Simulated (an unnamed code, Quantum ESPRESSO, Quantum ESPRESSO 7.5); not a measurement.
**Band line-up of the CdS/Ge(110) superlattice, 5 + 5 layers, a = 5.733 Å**

How do the band edges meet in the CdS/Ge(110) superlattice, 5 + 5 layers, a = 5.733 Å?

Calculated with Quantum ESPRESSO 7.5; plane-wave DFT, LDA, GBRV ultrasoft pseudopotentials (cross-check by the unnamed code with PAW datasets).

## (1) Set-up

The cell holds 20 atoms: 5 Cd, 5 S and 10 Ge. Its edges and angles: a = 5.733 Å, b = 4.054 Å, c = 20.269 Å, α = 90.0°, β = 90.0°, γ = 90.0°. Regions: CdS, 10 atoms (5 Cd and 5 S); Ge, 10 atoms (10 Ge). The structure's axis is c.

## (2) The superlattice in the unnamed code, atoms held

The atoms stay on the ideal cubic sites, so that each half of the superlattice is the very crystal whose bulk edges are computed below.

File input.yaml:

```yaml
crystal:
  lattice:
    - [5.733, 0.0, 0.0]
    - [0.0, 4.0538431765, 0.0]
    - [0.0, 0.0, 20.2692158827]
  atoms:
    - { symbol: Cd, position: [0.0, 0.0, 0.0] }
    - { symbol: S, position: [0.25, 0.5, 0.0] }
    - { symbol: Cd, position: [0.5, 0.5, 0.1] }
    - { symbol: S, position: [0.75, 0.0, 0.1] }
    - { symbol: Cd, position: [0.0, 0.0, 0.2] }
    - { symbol: S, position: [0.25, 0.5, 0.2] }
    - { symbol: Cd, position: [0.5, 0.5, 0.3] }
    - { symbol: S, position: [0.75, 0.0, 0.3] }
    - { symbol: Cd, position: [0.0, 0.0, 0.4] }
    - { symbol: S, position: [0.25, 0.5, 0.4] }
    - { symbol: Ge, position: [0.5, 0.5, 0.5] }
    - { symbol: Ge, position: [0.75, 0.0, 0.5] }
    - { symbol: Ge, position: [0.0, 0.0, 0.6] }
    - { symbol: Ge, position: [0.25, 0.5, 0.6] }
    - { symbol: Ge, position: [0.5, 0.5, 0.7] }
    - { symbol: Ge, position: [0.75, 0.0, 0.7] }
    - { symbol: Ge, position: [0.0, 0.0, 0.8] }
    - { symbol: Ge, position: [0.25, 0.5, 0.8] }
    - { symbol: Ge, position: [0.5, 0.5, 0.9] }
    - { symbol: Ge, position: [0.75, 0.0, 0.9] }
kpoints:
  mp_grid: { grid: [6, 8, 1] }
hamiltonian:
  xc: lda
scf:
  occupations: { method: fermi_dirac, width: 0.02 }
  convergence: { dr2_threshold: 1.0e-08 }
output:
  eigenvalues: true
  write_potential: true
  write_density: true
  volumetric_format: npy
checkpoint:
  write: relax.run
  compress: false
  write_wavefunctions: false
```

The run is started by

```sh
dft run input.yaml --threads 4 --pin off --max-ram 16384MiB --backend cpu --events-out ev --progress --plain --runs-dir out
```

Numbers of over 12 decimals in the logs are rounded to 6 here.

Log:

```text
Engine: dft, aarch64-unknown-linux-gnu
Pseudopotentials: kind: paw
Pseudopotential: Cd, paw, valence charge 20, recommended cutoff 420 eV (normal), Cd.paw
Pseudopotential: S, paw, valence charge 6, recommended cutoff 420 eV (normal), S.paw
Pseudopotential: Ge, paw, valence charge 14, recommended cutoff 420 eV (normal), Ge.paw
Functional definition: SPW92
  exchange = slater_x
  correlation = pw_c
Crystal: 20 atoms, lattice volume = 471.070 Å³
Basis set: ecut = 420 eV, 9233 PW (Γ)
Bands: 162, of which v1, the nominal top of the filled ones, is band 135 counted from 1 (134 counted from 0)
Symmetry: 4 space group operations
Space group: Pmm2 (ITA 25), of the structure as read, at distance tolerance 7.8e-5 Å
k-points: 20 of 48 (time reversal used)
Non-local potential: Cd, projectors of the file, l = 0: 3, l = 1: 2, l = 2: 2, l = 3: 1
Non-local potential: S, projectors of the file, l = 0: 2, l = 1: 2, l = 2: 2
Non-local potential: Ge, projectors of the file, l = 0: 2, l = 1: 2, l = 2: 3, l = 3: 1
PAW form: soft (Blöchl's): semilocal exchange-correlation on the pseudo side does not see the compensation charge
PAW frozen core: Cd, regenerated for the run's functional, and the local potential with it (the file was generated under x = pbe(κ = 0.804, μ = 0.219515), c = pbe(β = 0.066725))
PAW frozen core: S, regenerated for the run's functional, and the local potential with it (the file was generated under x = pbe(κ = 0.804, μ = 0.219515), c = pbe(β = 0.066725))
PAW frozen core: Ge, regenerated for the run's functional, and the local potential with it (the file was generated under x = pbe(κ = 0.804, μ = 0.219515), c = pbe(β = 0.066725))
PAW one-centre angular grid: Cd, 590 points (default); XC on 64 Gauss nodes
PAW one-centre angular grid: S, 110 points (default); XC on 64 Gauss nodes
PAW one-centre angular grid: Ge, 590 points (default); XC on 64 Gauss nodes
Initial density: superposition of atomic densities (neutral atoms: chi_scale 0, normalization atom), corrected by the library's trained network
Initial wavefunctions: pseudopotential atomic-orbital guess
Functional: x = slater, c = lda
SCF iter   1: F=—  HF=-87098.892816 eV  |F-HF|=—  |Δ(HF+E_count)|=         —  Δρ=7.19e-3  dr2=2.04e-1  ethr=1.77e-3  ⟨swp⟩=6.0  Hψ=11326  notcnv=0  defer=10
preconditioner: auto → LDOS  [metal: Δε(μ)=0.025 eV  Ē_g=18.025 eV  σ=0.020 eV  W_gap=0.30  n_scr=130 (ndim 8)  ℏωp=25.9 eV  f_vac=0.096  D(μ)=1.38/eV (n_scr^D=4)  β→1.0]
SCF iter   2: F=—  HF=-87098.901040 eV  |F-HF|=—  |Δ(HF+E_count)|=   8.22e-3  Δρ=6.54e-3  dr2=1.91e-1  ethr=7.54e-5  ⟨swp⟩=3.0  Hψ=6700  notcnv=0  defer=407
SCF iter   3: F=—  HF=-87098.833405 eV  |F-HF|=—  |Δ(HF+E_count)|=   6.76e-2  Δρ=1.12e-3  dr2=4.78e-3  ethr=7.06e-5  ⟨swp⟩=2.6  Hψ=5679  notcnv=0  defer=407
SCF iter   4: F=—  HF=-87098.832042 eV  |F-HF|=—  |Δ(HF+E_count)|=   1.36e-3  Δρ=3.07e-4  dr2=6.27e-4  ethr=1.77e-6  ⟨swp⟩=2.0  Hψ=6224  notcnv=0  defer=407
SCF iter   5: F=—  HF=-87098.831849 eV  |F-HF|=—  |Δ(HF+E_count)|=   1.94e-4  Δρ=3.66e-5  dr2=5.25e-6  ethr=2.32e-7  ⟨swp⟩=2.0  Hψ=4120  notcnv=0  defer=407
SCF iter   6: F=—  HF=-87098.831953 eV  |F-HF|=—  |Δ(HF+E_count)|=   1.05e-4  Δρ=1.33e-5  dr2=1.62e-6  ethr=1.94e-9  ⟨swp⟩=2.0  Hψ=5493  notcnv=0  defer=407
SCF iter   7: F=—  HF=-87098.831953 eV  |F-HF|=—  |Δ(HF+E_count)|=   3.79e-7  Δρ=2.70e-6  dr2=4.10e-8  ethr=6.01e-10  ⟨swp⟩=2.0  Hψ=4333  notcnv=0  defer=407
SCF iter   8: F=-87098.831953 eV  HF=-87098.831953 eV  |F-HF|=4.00e-9  |Δ(HF+E_count)|=   2.58e-9  Δρ=9.39e-7  dr2=5.66e-9  ethr=3.70e-12  ⟨swp⟩=8.3  Hψ=11645  notcnv=0
SCF 1 converged in 8 iterations: F = -87098.831953 eV  dr2 = 5.66e-9
  greatest PAW one-centre occupation: 1.000 electrons in one spin orbital (limit 2), on the Cd atom at site 8 (counted from 0), in its partial waves of l = 0
SCF converged after 8 iterations
Free energy (F): -87098.831953 eV
Harris-Foulkes:  -87098.831953 eV  (|F-HF|=4.00e-9)
Internal energy: -87098.830268 eV  (E = F + TS)
E sigma→0 (E₀):  -87098.831111 eV
Entropy (-TS):   -0.001685 eV (-0.084 meV/atom)
Fermi energy:    8.064757 eV
--- Per-component energies (eV) ---
  E_band       = -4098.448181
  E_kinetic    = 4180.770339
  E_local      = -45232.933370  (includes V_loc(G=0)·N_el)
  E_nonlocal   = 4561.396045
  E_hartree    = 20241.330409
  E_xc         = -2111.300423
  E_vxc        = -2197.380276  (∫ρ·V_xc dr)
  E_paw        = -41988.034257  (= ΣΔE_a)
  E_vpaw       = -5892.964776  (= ΣTr[D̂ρ^β])
  E_aug_tail   = 0.002992  (compensation charges beyond the density's cutoff)
  E_ewald      = -26773.744097
  E_core_change = 23.682094  (= ΣΔE_core)
  E_smearing   = -0.001685  (= −TS)
  E_closure    = 0.000000  (closes the sum)
  Σ components = -87098.831953   (vs F -87098.831953, Δ=0.00e0)
--- Band table (eV; the first three rows and the last of 20) ---
  k-point 0: bands = [... 131 lower, 7.3891, 7.7045, 7.9645, 8.0586, 8.0884, 9.0723, 9.3241, 9.3981, ... 23 higher]
  k-point 1: bands = [... 131 lower, 6.7541, 6.9597, 7.6441, 7.9800, 8.5736, 9.5223, 9.7994, 9.9418, ... 23 higher]
  k-point 2: bands = [... 131 lower, 6.3400, 6.3728, 7.0084, 7.7886, 8.8247, 9.4323, 9.7385, 9.9200, ... 23 higher]
  k-point 19: bands = [... 131 lower, 6.2468, 6.5024, 6.9246, 7.4028, 8.0885, 9.2288, 9.4834, 10.3067, ... 23 higher]
```

Run time: 54 s. Hardware: 4 threads of Arm Neoverse V1, shared host; peak memory 2.3 GiB.

This step gave:

```
free energy             : -87098.8320 eV
energy at zero smearing : -87098.8311 eV
smearing term TS        : 0.001685 eV
Fermi energy            : 8.065 eV
gap by band count       : 0.02977 eV
symmetry operations     : 4
```

## (3) Ground state of bulk CdS

Each bulk is run alone at the common lattice constant, to place its band edges against its own mean potential.

Level of this step: plane-wave DFT, LDA, GBRV ultrasoft pseudopotentials (Quantum ESPRESSO 7.5).

System of this step: CdS, zinc blende at a = 5.733 Å. It takes space group F-43m (No. 216, cubic). Conventional cell: a = 5.733 Å, b = 5.733 Å, c = 5.733 Å, α = 90.00°, β = 90.00°, γ = 90.00°. Cd has 4 S at 2.48 Å nearest. Nearest to S lie 4 Cd at 2.48 Å. Farther neighbours and most contacts between anions are not listed.

File a.in:

```
&control
  prefix = 'a'
  outdir = './out'
  pseudo_dir = './pseudo'
  calculation = 'scf'
  tprnfor = .true.
/
&system
  ibrav = 0
  nat = 4
  ntyp = 2
  ecutwfc = 40
  ecutrho = 200
  occupations = 'smearing'
  smearing = 'fd'
  degauss = 0.002
/
&electrons
  conv_thr = 1e-07
  mixing_beta = 0.5
  electron_maxstep = 120
/
ATOMIC_SPECIES
  Cd  112.4140  cd_lda_v1.uspp.F.UPF
  S   32.0600  s_lda_v1.4.uspp.F.UPF
CELL_PARAMETERS angstrom
  5.73300000000000 0.00000000000000 0.00000000000000
  0.00000000000000 4.05384317654248 0.00000000000000
  0.00000000000000 0.00000000000000 4.05384317654248
ATOMIC_POSITIONS crystal
  Cd  0.000000000000 0.000000000000 0.000000000000
  S   0.250000000000 0.500000000000 0.000000000000
  Cd  0.500000000000 0.500000000000 0.500000000000
  S   0.750000000000 0.000000000000 0.500000000000
K_POINTS automatic
  6 8 8 0 0 0
```

The run is started by

```sh
OMP_NUM_THREADS=1 mpirun -n 4 pw.x -nk 4 -in a.in > a.out
```

Log:

```text
Program PWSCF v.7.5 starts
[citation notice left out]

     Parallel version (MPI & OpenMP), running on       4 processor cores
     Number of MPI processes:                 4
     Threads/MPI process:                     1

     MPI processes distributed on     1 nodes
[...]
Current dimensions of program PWSCF are:
     Max number of different atomic species (ntypx) = 10
     Max number of k-points (npk) =  40000
     Max angular momentum in pseudopotentials (lmaxx) =  4
     Found identity + ( -0.5000 -0.5000 -0.5000) symmetry
     This is a supercell, fractional translations are disabled
     Message from routine setup:
     using ibrav=0 with symmetry is DISCOURAGED, use correct ibrav instead

     K-points division:     npool     =       4
     Subspace diagonalization in iterative solution of the eigenvalue problem:
     a serial algorithm will be used

     G-vector sticks info
     --------------------
     sticks:   dense  smooth     PW     G-vecs:    dense   smooth      PW
     Sum        1331    1061    321                30373    21815    3609

     Using Slab Decomposition

     bravais-lattice index     =            0
     lattice parameter (alat)  =      10.8338  a.u.
     unit-cell volume          =     635.7882 (a.u.)^3
     number of atoms/cell      =            4
     number of atomic types    =            2
     number of electrons       =        36.00
     number of Kohn-Sham states=           22
     kinetic-energy cutoff     =      40.0000  Ry
     charge density cutoff     =     200.0000  Ry
     scf convergence threshold =      1.0E-07
     mixing beta               =       0.5000
     number of iterations used =            8  plain     mixing
     Exchange-correlation=  SLA  PZ   NOGX NOGC
                           (   1   1   0   0   0   0   0)

     celldm(1)=  10.833800  celldm(2)=   0.000000  celldm(3)=   0.000000
     celldm(4)=   0.000000  celldm(5)=   0.000000  celldm(6)=   0.000000

     crystal axes: (cart. coord. in units of alat)
               a(1) = (   1.000000   0.000000   0.000000 )
               a(2) = (   0.000000   0.707107   0.000000 )
               a(3) = (   0.000000   0.000000   0.707107 )

     reciprocal axes: (cart. coord. in units 2 pi/alat)
               b(1) = (  1.000000  0.000000  0.000000 )
               b(2) = (  0.000000  1.414214  0.000000 )
               b(3) = (  0.000000  0.000000  1.414214 )

     PseudoPot. # 1 for Cd read from file:
     ./pseudo/cd_lda_v1.uspp.F.UPF
     Pseudo is Ultrasoft + core correction, Zval = 12.0
     Generated by new atomic code, or converted to UPF format
     Using radial grid of  889 points,  6 beta functions with:
                l(1) =   0
                l(2) =   0
                l(3) =   1
                l(4) =   1
                l(5) =   2
                l(6) =   2
     Q(r) pseudized with  6 coefficients,  rinner =    1.000   1.000   1.000
                                                       1.000   1.000

     PseudoPot. # 2 for S  read from file:
     ./pseudo/s_lda_v1.4.uspp.F.UPF
     Pseudo is Ultrasoft + core correction, Zval =  6.0
     Generated by new atomic code, or converted to UPF format
     Using radial grid of  907 points,  6 beta functions with:
                l(1) =   0
                l(2) =   0
                l(3) =   1
                l(4) =   1
                l(5) =   2
                l(6) =   2
     Q(r) pseudized with  8 coefficients,  rinner =    1.300   1.300   1.300
                                                       1.300   1.300

     atomic species   valence    mass     pseudopotential
     Cd               12.00   112.41400     Cd( 1.00)
     S                 6.00    32.06000     S ( 1.00)

      8 Sym. Ops. (no inversion) found

   Cartesian axes

     site n.     atom                  positions (alat units)
         1        Cd     tau(   1) = (   0.0000000   0.0000000   0.0000000  )
         2        S      tau(   2) = (   0.2500000   0.3535534   0.0000000  )
         3        Cd     tau(   3) = (   0.5000000   0.3535534   0.3535534  )
         4        S      tau(   4) = (   0.7500000   0.0000000   0.3535534  )

     number of k points=    60  Fermi-Dirac smearing, width (Ry)=  0.0020
                       cart. coord. in units 2pi/alat
        k(    1) = (   0.0000000   0.0000000   0.0000000), wk =   0.0052083
        k(    2) = (   0.0000000   0.0000000   0.1767767), wk =   0.0208333
        k(    3) = (   0.0000000   0.0000000   0.3535534), wk =   0.0208333
        k(    4) = (   0.0000000   0.0000000   0.5303301), wk =   0.0208333
        k(    5) = (   0.0000000   0.0000000  -0.7071068), wk =   0.0104167
        k(    6) = (   0.0000000   0.1767767   0.1767767), wk =   0.0208333
        k(    7) = (   0.0000000   0.1767767   0.3535534), wk =   0.0416667
        k(    8) = (   0.0000000   0.1767767   0.5303301), wk =   0.0416667
        k(    9) = (   0.0000000   0.1767767  -0.7071068), wk =   0.0208333
        k(   10) = (   0.0000000   0.3535534   0.3535534), wk =   0.0208333
[...]
k(   60) = (  -0.5000000  -0.7071068  -0.7071068), wk =   0.0052083

     Dense  grid:    30373 G-vectors     FFT dimensions: (  50,  36,  36)

     Smooth grid:    21815 G-vectors     FFT dimensions: (  45,  32,  32)

     Check: negative core charge=   -0.000001

     Initial potential from superposition of free atoms

     starting charge      34.9999, renormalised to      36.0000

     negative rho (up, down):  3.852E-02 0.000E+00
     Starting wfcs are   26 randomized atomic wfcs

     Self-consistent Calculation

     iteration #  1     ecut=    40.00 Ry     beta= 0.50
     Davidson diagonalization with overlap
     ethr =  1.00E-02,  avg # of iterations =  3.0

     Threshold (ethr) on eigenvalues was too large:
     Diagonalizing with lowered threshold

     Davidson diagonalization with overlap
     ethr =  5.49E-04,  avg # of iterations =  2.0

     negative rho (up, down):  3.751E-02 0.000E+00

     total energy              =    -277.33269992 Ry
     estimated scf accuracy    <       0.20410069 Ry

     iteration #  2     ecut=    40.00 Ry     beta= 0.50
[...]
negative rho (up, down):  3.806E-02 0.000E+00

[...]
total energy              =    -277.39287832 Ry
     estimated scf accuracy    <       0.01724930 Ry

     iteration #  3     ecut=    40.00 Ry     beta= 0.50
[...]
negative rho (up, down):  3.849E-02 0.000E+00

[...]
total energy              =    -277.39443404 Ry
     estimated scf accuracy    <       0.00200865 Ry

     iteration #  4     ecut=    40.00 Ry     beta= 0.50
[...]
negative rho (up, down):  3.848E-02 0.000E+00

[...]
total energy              =    -277.39474945 Ry
     estimated scf accuracy    <       0.00026455 Ry

     iteration #  5     ecut=    40.00 Ry     beta= 0.50
[...]
negative rho (up, down):  3.855E-02 0.000E+00

[...]
total energy              =    -277.39489647 Ry
     estimated scf accuracy    <       0.00000780 Ry

     iteration #  6     ecut=    40.00 Ry     beta= 0.50
[...]
negative rho (up, down):  3.859E-02 0.000E+00

[...]
total energy              =    -277.39491035 Ry
     estimated scf accuracy    <       0.00001097 Ry

     iteration #  7     ecut=    40.00 Ry     beta= 0.50
[...]
negative rho (up, down):  3.859E-02 0.000E+00

[...]
total energy              =    -277.39491412 Ry
     estimated scf accuracy    <       0.00000158 Ry

     iteration #  8     ecut=    40.00 Ry     beta= 0.50
[...]
negative rho (up, down):  3.860E-02 0.000E+00

[...]
End of self-consistent calculation

          k = 0.0000 0.0000 0.0000 (  2725 PWs)   bands (ev):

    -6.6986  -6.0358  -1.9220  -1.9220  -1.9220  -1.7051  -1.5124  -1.5124
    -1.3596  -1.3596  -1.2553  -0.8656   1.7214   3.9010   3.9010   6.0435
     6.0436   6.0436   6.9793   9.2575  10.2332  12.3216

          k = 0.0000 0.0000 0.1768 (  2723 PWs)   bands (ev):

    -6.6489  -6.0372  -1.9073  -1.8983  -1.8911  -1.6966  -1.5299  -1.5155
    -1.3659  -1.3562  -1.2706  -0.7953   1.7229   3.5944   4.0070   5.2292
     5.8360   5.9946   7.7051   9.5784  10.5653  12.0849

          k = 0.0000 0.0000 0.3536 (  2715 PWs)   bands (ev):

    -6.5170  -6.0505  -1.8655  -1.8427  -1.7802  -1.7064  -1.5796  -1.4717
    -1.3787  -1.3417  -1.3074  -0.6949   1.7036   3.1725   4.0928   4.2998
     5.2574   5.8372   8.6568  10.0250  11.4098  11.8231

          k = 0.0000 0.0000 0.5303 (  2706 PWs)   bands (ev):

    -6.3485  -6.0973  -1.8035  -1.7861  -1.7288  -1.6509  -1.5713  -1.4070
    -1.3855  -1.3471  -1.2970  -0.7902   1.7777   3.0514   3.2265   4.4759
     4.7139   5.5552   9.5508  10.3712  11.7496  11.9530

          k = 0.0000 0.0000-0.7071 (  2720 PWs)   bands (ev):

    -6.1972  -6.1972  -1.7504  -1.7503  -1.7294  -1.7292  -1.4048  -1.4047
    -1.3756  -1.3754  -1.1009  -1.1009   2.2352   2.2352   3.7290   3.7290
     5.1613   5.1614  10.2473  10.2473  11.9471  11.9472

          k = 0.0000 0.1768 0.1768 (  2713 PWs)   bands (ev):

    -6.6011  -6.0368  -1.8844  -1.8712  -1.8712  -1.6837  -1.5765  -1.4802
    -1.3799  -1.3445  -1.2877  -0.7419   1.7295   3.6548   3.7408   4.9235
     5.6659   5.6659   8.2027  10.0183  10.7705  11.6209

[...]
the Fermi energy is     6.5283 ev

!    total energy              =    -277.39491452 Ry
     estimated scf accuracy    <          5.4E-09 Ry
     smearing contrib. (-TS)   =      -0.00000000 Ry
     internal energy E=F+TS    =    -277.39491452 Ry

     The total energy is F=E-TS. E is the sum of the following terms:
     one-electron contribution =     -72.24355376 Ry
     hartree contribution      =      63.40163387 Ry
     xc contribution           =     -94.88282088 Ry
     ewald contribution        =    -173.67017376 Ry

     convergence has been achieved in   8 iterations

     negative rho (up, down):  3.860E-02 0.000E+00

     Forces acting on atoms (cartesian axes, Ry/au):

     atom    1 type  1   force =     0.00000000    0.00000000    0.00000000
     atom    2 type  2   force =    -0.00000552    0.00000000    0.00000000
     atom    3 type  1   force =     0.00000000    0.00000000    0.00000000
     atom    4 type  2   force =     0.00000552    0.00000000    0.00000000

     Total force =     0.000008     Total SCF correction =     0.000052
     SCF correction compared to forces is large: reduce conv_thr to get better values

[...]
=------------------------------------------------------------------------------=
   JOB DONE.
=------------------------------------------------------------------------------=
```

Numbers from this step:

| Item | Value |
| --- | --- |
| free energy | -3774.1501 eV |
| Fermi energy | 6.528 eV |

The run needed 8 iterations to bring the estimated error under 1e-07 Ry.

(Part 1 of 7 ends here.)

[Logs are printed without paths, hosts, clocks, repeated set-up lines and the standing remarks that a program may print on its own settings, such as how far it seeks lower states.]

[Hosts, paths, dates, database ids (printed as entryN), source tags and the programs' standing remarks are cut or masked in the printed files.]

[Maps of the electrostatic potential energy from the unnamed code leave out the sawtooth potential of an applied field or a dipole correction, so their vacuum need not be flat; planar profiles and work functions include it.]
